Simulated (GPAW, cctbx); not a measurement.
# How far are the atoms of YBRh3 from free atoms?

Question: by how much does bonding change the X-ray structure factors of YBRh3, how firmly does DFT give the change, and what does a routine refinement make of it?

The structure was built from the perovskite structure type, with a starting volume within about 10 % of a database entry's, and then relaxed; it need not be the stable form. All numbers below are calculated.

## Step 1: Find the equilibrium geometry

The density hangs on the geometry, so cell and atoms are relaxed first, with the symmetry held. The cutoff is set higher than for the density because stress converges slowly with plane waves.

Settings: GPAW 26.7.0, PBE, 670 eV, 5×5×5 k-points, Fermi–Dirac width 0.1 eV, BFGS to 0.03 eV/Å.

```text
cell
1.0
     4.198128403    0.000000000    0.000000000
     0.000000000    4.198128403    0.000000000
     0.000000000    0.000000000    4.198128403
Y B Rh
1 1 3
Direct
0.000000000 0.000000000 0.000000000
0.500000000 0.500000000 0.500000000
0.000000000 0.500000000 0.500000000
0.500000000 0.000000000 0.500000000
0.500000000 0.500000000 0.000000000
```

```console
$ OMP_NUM_THREADS=1 mpirun -n 4 gpaw python run.py > gpaw.log
```

```text
BFGS:    0      -37.229979        0.137654
BFGS:    1      -37.230755        0.117800
BFGS:    2      -37.233001        0.000931
cell  4.2096 4.2096 4.2096  90.00 90.00 90.00
volume 74.597 A^3, largest force 0.000 eV/A, largest stress 0.01 GPa
```

After 2 steps the volume has changed by +0.8 % and the energy by -0.003 eV; the largest stress left is 0.01 GPa. It took 21 s on 4 cores of Intel(R) Xeon(R) Platinum 8488C (Sapphire Rapids) (shared host), peak memory 0.83 GiB.

Relaxed structure: Pm-3m (no. 221), a = 4.2096 Å, b = 4.2096 Å, c = 4.2096 Å, α = 90.00°, β = 90.00°, γ = 90.00°.

```
atom  mult.    x    y    z
 Rh1      3    0  1/2  1/2
  Y1      1    0    0    0
  B1      1  1/2  1/2  1/2
```

## Step 2: Density and charge transfer

X-rays see the whole electron density, so the PAW density is rebuilt with its core regions. Subtracting spherical free atoms from the same code cancels the cores and leaves the deformation density Δρ, the part due to bonding.

Settings: PBE, 550 eV, 6×6×6 k-points, Fermi–Dirac width 0.1 eV; primitive cell of 5 atoms.

```console
$ OMP_NUM_THREADS=1 mpirun -n 4 gpaw python run.py > gpaw.log
```

```text
|iter:   1|       0s |  -40.411703 | +0.28 |       |
|iter:   2|       0s |  -39.334314 | -1.58 | -1.04 |
|iter:   3|       1s |  -37.211504 | -0.96 | -1.12 |
...
|iter:  10|       5s |  -37.163875c| -6.47 | -4.42c|
|iter:  11|       6s |  -37.163876c| -7.13 | -5.28c|
|iter:  12|       6s |  -37.163876c| -7.66c| -5.63c|
```

```text
grid (48, 48, 48)  electrons 179.000  moved by bonding 1.095 e
deformation density beyond 0.5 A of the nuclei: max 0.153, min -0.261 e/A^3
atom        x       y       z   Voronoi charge  moment
Rh1    0.0000  0.5000  0.5000      0.071       0.00
Rh2    0.5000  0.0000  0.5000      0.071       0.00
Rh3    0.5000  0.5000  0.0000      0.071       0.00
Y 4    0.0000  0.0000  0.0000      0.178       0.00
B 5    0.5000  0.5000  0.5000     -0.392       0.00
mean inner potential of superposed free atoms 27.127 V
total magnetic moment 0.000 muB
```

Deformation density in a plane through the shortest contact of the Rh atom at the origin, in 0.01 e/Å³ (clipped at ±99); x from -1.6 to 3.7 Å, y from 2.4 down to -2.4 Å:

```text
-21  -4   1   2   1   1   2   2  -3 -20   .   . -19  -3   2   2
-13  -2   1   1   1   1   1   1  -2 -13   .   . -12  -2   1   1
-17  -4   2   2   1   1   2   2  -3 -16 -12 -13 -15  -3   2   2
 -1   2   3   2   1   1   2   3   2  -1   0   0  -1   2   3   2
  5   4   1  -5  -4  -4  -5   1   4   5   7   7   5   4   1  -5
  4   5  -2 -19   .   . -20  -3   5   4   .   .   4   5  -3 -21
  5   7   0  -4   .   .  -3   0   7   5   .   .   5   7  -1  -2
  4   5  -2 -19   .   . -20  -3   5   4   .   .   4   5  -3 -21
  5   4   1  -5  -4  -4  -5   1   4   5   7   7   5   4   1  -5
 -1   2   3   2   1   1   2   3   2  -1   0   0  -1   2   3   2
-17  -4   2   2   1   1   2   2  -3 -16 -12 -13 -15  -3   2   2
-13  -2   1   1   1   1   1   1  -2 -13   .   . -12  -2   1   1
-21  -4   1   2   1   1   2   2  -3 -20   .   . -19  -3   2   2
```

Atoms in or within 0.15 Å of the plane: Rh (0.0, 0.0), Rh (2.1, 2.1), Rh (2.1, -2.1), B (2.1, 0.0) Å. Dots mark points within about 0.45 Å of a nucleus; large values next to them are atomic features.

B gains most (-0.39 e) and Y loses most (+0.18 e), which isn't the order of electronegativity: valence and coordination count too, and Voronoi cells cut space at the midplane whatever the atoms' sizes. Such charges fall far short of formal ones, since overlapping free atoms already put density on their neighbours. Along the shortest contact from the Rh atom at the map's origin, Rh–B at 2.10 Å, Δρ is +0.05 e/Å³ at the midpoint and highest, +0.07, 1.24 Å from Rh (points within 0.5 Å of a nucleus left out): little piles up between the atoms. At the midpoints of other shortest contacts it is +0.03 (Rh–Rh, 2.98 Å) and +0.01 (Rh–Y, 2.98 Å) e/Å³. Point values carry grid noise of about 0.01 e/Å³. The run needed 12 iterations, 15 s.

## Step 3: Structure factors

The Fourier components of Δρ, added to those of the free atoms, give the static X-ray structure factors; the Mott–Bethe relation turns them into the Fourier components V of the potential that fast electrons feel.

```text
static structure factors of the conventional cell: F in electrons, V (Mott-Bethe) in volts
   h  k  l      d  |F| table  |F| free   |F| DFT   change   |V| free  |V| DFT  change %
   0  1  0  4.2096    10.185    10.107    10.236    0.128     0.972    0.832    -14.4
   0  1  1  2.9766     2.828     2.762     2.608   -0.154     0.959    0.875     -8.7
   1  1  1  2.4304   135.014   134.816   134.206   -0.610    12.407   12.628      1.8
   0  2  0  2.1048   133.230   133.089   132.670   -0.418    12.497   12.611      0.9
   0  2  1  1.8826     6.731     6.716     6.665   -0.051     0.933    0.944      1.2
   1  2  1  1.7186     2.265     2.236     2.016   -0.220     0.224    0.184    -17.8
   0  2  2  1.4883   113.969   114.036   113.936   -0.100     8.842    8.855      0.2
   1  2  2  1.4032     5.439     5.434     5.383   -0.050     0.673    0.680      0.9
   0  3  0  1.4032     5.439     5.434     5.139   -0.294     0.673    0.709      5.3
   0  3  1  1.3312     1.766     1.766     1.865    0.099     0.083    0.094     13.0
   1  3  1  1.2692   101.321   101.465   101.518    0.053     6.685    6.680     -0.1
   2  2  2  1.2152   102.204   102.358   102.375    0.017     6.954    6.953     -0.0
   0  3  2  1.1675     4.742     4.773     4.725   -0.048     0.522    0.526      0.8
   1  3  2  1.1251     1.407     1.454     1.560    0.106     0.035    0.044     23.3
```

The largest X-ray change is -0.61 e on 111, 0.5 % of |F|. For electrons V goes as (Z − F)/g², so a change of F counts against Z − F, which is small at low angle and wherever the atoms' terms cancel: |V| of 121 moves by -17.8 % (0.22 to 0.18 V) against -9.8 % in |F|. The tabulated Hartree–Fock atoms differ from the free DFT atoms by up to 0.20 e, so the choice of reference atom matters too.

## Step 4: The functional ladder

The same geometry is run with other functionals, to see whether the bonding signal is larger than the spread between approximations. Free atoms are LDA for LDA and PBE otherwise; meta-GGAs and hybrids keep PBE cores. Any other changed setting is in the row's label.

```
 run  ΔF 111 (e)  ΔF 020 (e)  ΔF 030 (e)  q(B) (e)  moved (e)  time
 PBE      -0.610      -0.418      -0.294    -0.392      1.095  15 s
 LDA      -0.605      -0.413      -0.278    -0.386      1.069  15 s
SCAN      -0.596      -0.459      -0.327    -0.368      1.189  28 s
```

At the base's settings ΔF(111) spans -0.610 to -0.596 e, a spread of 2 % of the PBE value; over the three listed reflections the spread is at most 17 %, so sign and size hold across the functionals. Times are from shared hosts.

## Step 5: What a spherical-atom refinement makes of it

Routine crystallography fits spherical atoms. To see the bias, intensities are simulated from tabulated atoms plus the DFT change ΔF, so that bonding alone can misfit (4944 reflections of the full sphere, merged to the counts below, to 0.4 Å, 1 % proportional noise plus counting noise, assumed isotropic U as listed, Δρ smeared by the mean U) and refined with cctbx over different ranges.

| range | data | R1 | GooF | U Rh1 (true 0.0037) | U Y1 (true 0.0039) | U B1 (true 0.007) | largest shift (Å) | Δρ max, min (e/Å³) |
| --- | --- | --- | --- | --- | --- | --- | --- | --- |
| all data | 163 | 0.0034 | 1.21 | 0.0037 | 0.0039 | 0.0073 | 0.0000 | 0.30, -0.26 |
| low resolution, d > 0.84 | 26 | 0.0037 | 2.05 | 0.0036 | 0.0039 | 0.0058 | 0.0000 | 0.19, -0.14 |
| high order, d < 0.75 | 130 | 0.0030 | 0.93 | 0.0037 | 0.0039 | 0.0073 | 0.0000 | 0.28, -0.18 |
| occupancies free, d > 0.7 | 41 | 0.0033 | 1.84 | 0.0037 | 0.0040 | 0.0091 | 0.0000 | 0.18, -0.18 |

With all data GooF is 1.21, diluted by the many high-angle data; the misfit shows at low resolution; the top residual peak, near noise level, lies 0.66 Å from B and 1.45 Å from Rh. No U is off by more than 3 s.u. at low resolution. Symmetry fixes every coordinate, so the shifts are zero by construction. With Rh1 held at 1 and the scale free, the other occupancies refine to Y1 1.003(0.002) and B1 1.041(0.025), within three s.u. of full.

## Step 6: Answer

Bonding moves 1.09 e in the primitive cell of YBRh3 and changes the structure factors of the conventional cell in the table above by at most 0.61 e (111, 0.5 %), and among reflections above 2 % of the strongest by up to 5.6 % (011). The shortest bond, Rh–B, has Δρ = +0.05 e/Å³ at its midpoint. At the base's settings ΔF(111) spans -0.610 to -0.596 e, a spread of 2 % of the PBE value; over the three listed reflections the spread is at most 17 %, so sign and size hold across the functionals. With all data GooF is 1.21, diluted by the many high-angle data. Limits: static density, frozen cores, no spin–orbit coupling.

[Outputs are excerpts: Python notices, other lines and further rows are left out; steps that failed or that the build refused (PBEsol, TPSS) are not shown.]

[Logs are printed without paths, hosts, clocks, repeated set-up lines and the standing remarks that a program may print on its own settings, such as how far it seeks lower states.]
